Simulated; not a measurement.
# Simulated STM of Au(533), part 2 of 2

What would an STM show on Au(533) at several biases?

Plane-wave DFT, PBE, built-in PAW (the session's first sound run).

So far, work function, upper face (eV): step 2 (relaxing the slab) 5.21; step 3 (images and spectra) 5.20.

### Step 4. Another functional: hamiltonian.xc = "lda"

This step: plane-wave DFT, LDA, built-in PAW; Tersoff-Hamann images, but for the change named below.

The geometry is kept and the functional is LDA; other changes against the main runs: but for the change named below files.

input.yaml

```yaml
crystal:
  lattice:
    - [2.88499567, -8.0e-10, 0.0]
    - [-1.4424978325, 9.4590908704, 0.0]
    - [0.0, 0.0, 23.2219416696]
  atoms:
    - { symbol: Au, position: [0.11627907, 0.23255814, 0.3660331303] }
    - { symbol: Au, position: [0.488372095, 0.97674419, 0.3928265042] }
    - { symbol: Au, position: [0.860465115, 0.72093023, 0.4196198782] }
    - { symbol: Au, position: [0.2361193704, 0.4706647009, 0.4356491761] }
    - { symbol: Au, position: [0.6141696605, 0.2270448739, 0.4774457221] }
    - { symbol: Au, position: [0.9784254639, 0.956045017, 0.5043890223] }
    - { symbol: Au, position: [0.3414921019, 0.6817449869, 0.5278134664] }
    - { symbol: Au, position: [0.7203923416, 0.4401212739, 0.5724487754] }
    - { symbol: Au, position: [0.0961996854, 0.1898503525, 0.5890901583] }
    - { symbol: Au, position: [0.4745964606, 0.9465512967, 0.6178728916] }
    - { symbol: Au, position: [0.8493697408, 0.6960732594, 0.6347965742] }
kpoints:
  mp_grid: { grid: [22, 8, 1] }
hamiltonian:
  xc: lda
scf:
  occupations: { method: fermi_dirac, width: 0.05 }
  convergence: { dr2_threshold: 1.0e-09 }
  n_extra_bands: 23
efield:
  axis: 3
  dipole_correction: true
  ramp_position: 0.97
  ramp_width: 0.06
output:
  band_densities: [{ e_range: [-0.4, 0] }, { e_range: [0, 0.4] }]
  write_potential: true
  write_density: true
  volumetric_format: npy
```

The run is started by

```sh
$ dft run input.yaml --threads 4 --pin off --max-ram 12288MiB --backend cpu --events-out ev --progress --plain --runs-dir out
```

Run time: 5 min. Hardware: 4 threads of Arm Neoverse V2, shared host; peak memory 6.8 GiB.

This step gave:

- energy at zero smearing: -141509.6159 eV
- work function, upper face: 5.617 eV
- work function, lower face: 5.595 eV
- dipole along the normal: -0.003344 e·Å
- decay constant at -0.4 V: 1.286 Å⁻¹
- decay constant at +0.4 V: 1.298 Å⁻¹
- step between the vacuum levels: 0.02217 eV

Tip height over the top atom over a1 and a2. Constant current at the density 4.053e-05 e/Å^3, sample bias -0.4 V.

Ten even steps from '0' (2.07 Å) to '9' (3.42 Å):
```
55555666666666655555
66677777777777777666
88888888888888888888
88888888888888888888
99999999999999999999
99999999999999999999
99999999999999999999
99999999999999999999
88888888888888888888
77766666677777777777
55555445555555555555
22222222222333333332
00000000000011111100
00000000000000000000
00000000000000000000
00000000000000000000
11111111110000001111
11111111111111111111
22222222222222222222
33333333333333333333
44444444444444444444
55555555555555555555
```
Columns: a1 from 0 to 0.95; rows upwards: a2 from 0 to 0.984.

Tip height over the top atom over a1 and a2. Constant current at the density 3.154e-05 e/Å^3, sample bias +0.4 V.

Ten even steps from '_' (2.13 Å) to '@' (3.40 Å):
```
++++++++++++******************++++++++++
****************########****************
########################################
%%%%%%%%%%%%%%%%%%%%%%%%%%%%%%%%%%%%%%%%
@@@@@@@@@@@@@@@@@@@@@@@@@@@@@@@@@@@@@@@@
@@@@@@@@@@@@@@@@@@@@@@@@@@@@@@@@@@@@@@@@
@@@@@@@@@@@@@@@@@@@@@@@@@@@@@@@@@@@@@@@@
@@@@@@@@@@@@@@@@@@@@@@@@@@@@@@@@@@@@@@@@
%%%%%%%%%%%%%%%%%%%%%%%%%%%%%%%%%%%%%%%%
########################################
++++++++++++++++++++++++++++++++++++++++
--------::::::--------------------------
____________________....................
________________________________________
________________________________________
________________________________________
........................................
::::::::::::..........................::
::::::::::::::::::::::::::::::::::::::::
----------------------------------------
========================================
++++++++++++++++++++++++++++++++++++++++
```
Columns: a1 from 0 to 0.95; rows upwards: a2 from 0 to 0.984.

The work function comes to 5.62 eV, +0.41 eV from the first level.

### Step 5. Another functional: hamiltonian.xc = "rpbe"

This step: plane-wave DFT, RPBE, built-in PAW; Tersoff-Hamann images, but for the change named below.

The geometry is kept and the functional is RPBE; other changes against the main runs: but for the change named below files.

input.yaml: that of step 4 with these lines changed.

```diff
@@ -20,3 +20,3 @@
 hamiltonian:
-  xc: lda
+  xc: rpbe
 scf:
```

The job ended after 5 min (4 threads; peak memory 6.8 GiB; 20 min of CPU time).

Numbers from this step:

```
energy at zero smearing        : -144796.3730 eV
work function, upper face      : 5.028 eV
work function, lower face      : 5.007 eV
dipole along the normal        : -0.003092 e·Å
decay constant at -0.4 V       : 1.206 Å⁻¹
decay constant at +0.4 V       : 1.218 Å⁻¹
step between the vacuum levels : 0.02051 eV
```

Tip height over the top atom over a1 and a2. Constant current at the density 5.224e-05 e/Å^3, sample bias -0.4 V.

Ten even steps from '0' (2.05 Å) to '9' (3.44 Å):
```
55555556666666555555
66666777777777666666
77777777777777777777
88888888888888888888
99999999999999999999
99999999999999999999
99999999999999999999
99999999999999999999
88888888888888888888
77777777777777777777
55555555555555555555
32222222223333333333
00000000000111111110
00000000000000000000
00000000000000000000
00000000000000000000
11111111110000001111
11111111111111111111
22222222222222222222
22223333333333333322
44444444444444444444
55555555555555555555
```
Columns: a1 from 0 to 0.95; rows upwards: a2 from 0 to 0.984.

Tip height over the top atom over a1 and a2. Constant current at the density 4.071e-05 e/Å^3, sample bias +0.4 V.

Values in Å, 12 rows by 16 columns, each cell a mean:
```
2.92 2.92 2.93 2.93 2.94 2.95 2.96 2.96 2.96 2.96 2.95 2.95 2.94 2.93 2.92 2.92
3.16 3.16 3.16 3.16 3.16 3.16 3.16 3.16 3.16 3.16 3.16 3.16 3.16 3.16 3.17 3.17
3.35 3.35 3.34 3.33 3.33 3.32 3.32 3.32 3.32 3.33 3.34 3.34 3.35 3.36 3.36 3.36
3.41 3.40 3.39 3.38 3.37 3.36 3.36 3.37 3.38 3.39 3.40 3.40 3.41 3.42 3.42 3.41
3.28 3.27 3.26 3.25 3.25 3.24 3.25 3.25 3.26 3.27 3.28 3.29 3.30 3.30 3.30 3.29
2.95 2.94 2.93 2.92 2.92 2.92 2.93 2.93 2.95 2.96 2.97 2.98 2.98 2.98 2.97 2.96
2.39 2.38 2.37 2.37 2.37 2.38 2.38 2.39 2.41 2.42 2.42 2.42 2.42 2.42 2.41 2.40
2.13 2.13 2.13 2.13 2.13 2.13 2.13 2.13 2.13 2.12 2.12 2.12 2.12 2.12 2.13 2.13
2.23 2.24 2.24 2.24 2.23 2.23 2.22 2.21 2.20 2.19 2.19 2.19 2.20 2.21 2.22 2.22
2.37 2.38 2.38 2.38 2.37 2.37 2.36 2.36 2.35 2.35 2.35 2.35 2.36 2.36 2.37 2.37
2.53 2.53 2.54 2.54 2.55 2.55 2.56 2.57 2.57 2.57 2.57 2.56 2.56 2.55 2.54 2.54
2.75 2.75 2.76 2.77 2.79 2.80 2.81 2.82 2.82 2.82 2.81 2.80 2.79 2.78 2.76 2.75
```
Columns: a1 from 0 to 0.95; rows upwards: a2 from 0 to 0.984.

The work function comes to 5.03 eV, -0.17 eV from the first level.

### Step 6. A changed input

This step: plane-wave DFT, PBE, built-in PAW; Tersoff-Hamann images.

A run with a changed input: it repeats the earlier run that gave the images with kpoints.mp_grid.grid from [22, 8, 1] to [5, 2, 1]; its output block differs too.

input.yaml: that of step 5 with these lines changed.

```diff
@@ -18,5 +18,5 @@
 kpoints:
-  mp_grid: { grid: [22, 8, 1] }
+  mp_grid: { grid: [5, 2, 1] }
 hamiltonian:
-  xc: rpbe
+  xc: pbe
 scf:
```

It took 19 s on 4 threads; peak memory 1.8 GiB; 74 s of CPU time.

```tsv
quantity	this run	earlier run	difference
work function, upper face (eV)	5.341	5.203	0.14
work function, lower face (eV)	5.311	5.182	0.13
dipole along the normal (e·Å)	-0.004537	-0.003099	-0.0014
decay constant at -0.4 V (Å⁻¹)	1.238	1.232	0.0054
corrugation at -0.4 V, setpoint from 3 Å (Å)	1.502	1.376	0.13
decay constant at +0.4 V (Å⁻¹)	1.237	1.242	-0.0052
corrugation at +0.4 V, setpoint from 3 Å (Å)	1.675	1.323	0.35
```

What moves beyond 0.01 in its unit (for the dipole 0.5 % and 5e-5 e·Å, for corrugations under 0.1 Å a tenth of their size): corrugation at +0.4 V, setpoint from 3 Å (+0.352 Å), dipole along the normal (-0.00144 e·Å), work function, upper face (+0.139 eV), work function, lower face (+0.129 eV) and corrugation at -0.4 V, setpoint from 3 Å (+0.126 Å).

The change shows in the results, which are not taken further.

### Step 7. A changed input

This step: plane-wave DFT, PBE, built-in PAW; Tersoff-Hamann images, but for the change named below.

Another changed input: it repeats the earlier run that gave the images with hamiltonian.xc from pbe to lda and kpoints.mp_grid.grid from [22, 8, 1] to [28, 10, 1]; its output block differs too.

input.yaml: that of step 6 with these lines changed.

```diff
@@ -18,5 +18,5 @@
 kpoints:
-  mp_grid: { grid: [5, 2, 1] }
+  mp_grid: { grid: [28, 10, 1] }
 hamiltonian:
-  xc: pbe
+  xc: lda
 scf:
```

Run time: 8.2 min. Hardware: 4 threads; peak memory 10 GiB; 33 min of CPU time.

This step gave:

- energy at zero smearing: -141509.6103 eV
- work function, upper face: 5.638 eV
- work function, lower face: 5.614 eV
- dipole along the normal: -0.003639 e·Å
- decay constant at -0.4 V: 1.293 Å⁻¹
- decay constant at +0.4 V: 1.285 Å⁻¹
- step between the vacuum levels: 0.02413 eV

Tip height over the top atom over a1 and a2. Constant current at the density 4.318e-05 e/Å^3, sample bias -0.4 V.

Ten even steps from '_' (2.10 Å) to '@' (3.41 Å):
```
++++++++++++++**************++++++++++++
**********####################**********
########################################
%%%%%%%%%%%%%%%%%%%%%%%%%%%%%%%%%%%%%%%%
@@@@@@@@@@@@@@@@@@@@@@@@@@@@@@@@@@@@@@@@
@@@@@@@@@@@@@@@@@@@@@@@@@@@@@@@@@@@@@@@@
@@@@@@@@@@@@@@@@@@@@@@@@@@@@@@@@@@@@@@@@
@@@@@@@@@@@@@@@@@@@@@@@@@@@@@@@@@@@@@@@@
%%%%%%%%%%%%%%%%%%%%%%%%%%%%%%%%%%%%%%%%
########**********######################
++++++++++++++++++++++++++++++++++++++++
::::::::::::::::::::::----------------::
________________________..........______
________________________________________
________________________________________
________________________________________
..................________________......
........................................
::::::::::::::::::::::::::::::::::::::::
::::::--------------------------------::
========================================
++++++++++++++++++++++++++++++++++++++++
```
Columns: a1 from 0 to 0.95; rows upwards: a2 from 0 to 0.984.

Tip height over the top atom over a1 and a2. Constant current at the density 2.956e-05 e/Å^3, sample bias +0.4 V.

Ten even steps from '0' (2.09 Å) to '9' (3.41 Å):
```
55556666666666665555
66666777777777766666
77777777777777777777
88888888888888888888
99999999999999999999
99999999999999999999
99999999999999999999
99999999999999999999
88888888888888888888
77777666777777777777
55555555555555555555
33222222233333333333
00000000001111111111
00000000000000000000
00000000000000000000
00000000000000000000
11111111111111111111
22222111111111111111
22222222222222222222
33333333333333333333
44444444445544444444
55555555556655555555
```
Columns: a1 from 0 to 0.95; rows upwards: a2 from 0 to 0.984.

```tsv
quantity	this run	earlier run	difference
work function, upper face (eV)	5.638	5.203	0.44
work function, lower face (eV)	5.614	5.182	0.43
dipole along the normal (e·Å)	-0.003639	-0.003099	-5.4e-4
decay constant at -0.4 V (Å⁻¹)	1.293	1.232	0.060
corrugation at -0.4 V, setpoint from 3 Å (Å)	1.317	1.376	-0.060
decay constant at +0.4 V (Å⁻¹)	1.285	1.242	0.043
corrugation at +0.4 V, setpoint from 3 Å (Å)	1.325	1.323	0.0021
```

What moves beyond 0.01 in its unit (for the dipole 0.5 % and 5e-5 e·Å, for corrugations under 0.1 Å a tenth of their size): work function, upper face (+0.436 eV), work function, lower face (+0.432 eV), dipole along the normal (-0.000541 e·Å), decay constant at -0.4 V (+0.0604 Å⁻¹) and corrugation at -0.4 V, setpoint from 3 Å (-0.0597 Å), among others.

### Step 8. Results

| Item | Value |
| --- | --- |
| work function | 5.20 eV |
| filled states, sample bias -0.05 V, setpoint the mean density at 3 Å | corrugation 1.4 Å, highest over Au |
| filled states, sample bias -0.05 V, setpoint the mean density at 5 Å | corrugation 1.3 Å, highest over Au |
| filled states, sample bias -0.4 V, setpoint the mean density at 3 Å | corrugation 1.4 Å, highest over Au |
| filled states, sample bias -0.4 V, setpoint the mean density at 5 Å | corrugation 1.2 Å, highest over Au |
| filled states, sample bias -1.2 V, setpoint the mean density at 3 Å | corrugation 1.2 Å, highest over Au |
| filled states, sample bias -1.2 V, setpoint the mean density at 5 Å | corrugation 0.95 Å, highest over Au |
| empty states, sample bias +0.05 V, setpoint the mean density at 3 Å | corrugation 1.3 Å, highest over Au |
| empty states, sample bias +0.05 V, setpoint the mean density at 5 Å | corrugation 1.2 Å, highest over Au |
| empty states, sample bias +0.4 V, setpoint the mean density at 3 Å | corrugation 1.3 Å, highest over Au |
| empty states, sample bias +0.4 V, setpoint the mean density at 5 Å | corrugation 1.1 Å, highest over Au |
| empty states, sample bias +1.2 V, setpoint the mean density at 3 Å | corrugation 1.3 Å, highest over Au |
| empty states, sample bias +1.2 V, setpoint the mean density at 5 Å | corrugation 0.98 Å, highest over Au |

What this shows: The bright spots lie over Au in the filled states and over Au in the empty states, with corrugations from 0.95 to 1.4 Å. Between 3 and 5 Å the density falls as exp(−2κz) with κ from 1.15 to 1.26 Å⁻¹, so the current drops by a factor of 9.9 to 12 per ångström. On this stepped face the corrugation is mostly the profile of the step. Windows of 0.1 eV or less hold few states of the mesh, so their images are sensitive to sampling. The Tersoff-Hamann model takes an s-wave tip and leaves out forces between tip and sample. The in-plane cell was held at the value typed in, not relaxed. Spin-orbit coupling is left out, which matters for the bands of elements this heavy.

[Logs are printed without paths, hosts, clocks, repeated set-up lines and the standing remarks that a program may print on its own settings, such as how far it seeks lower states.]

[Hosts, paths, dates, database ids (printed as entryN), source tags and the programs' standing remarks are cut or masked in the printed files.]
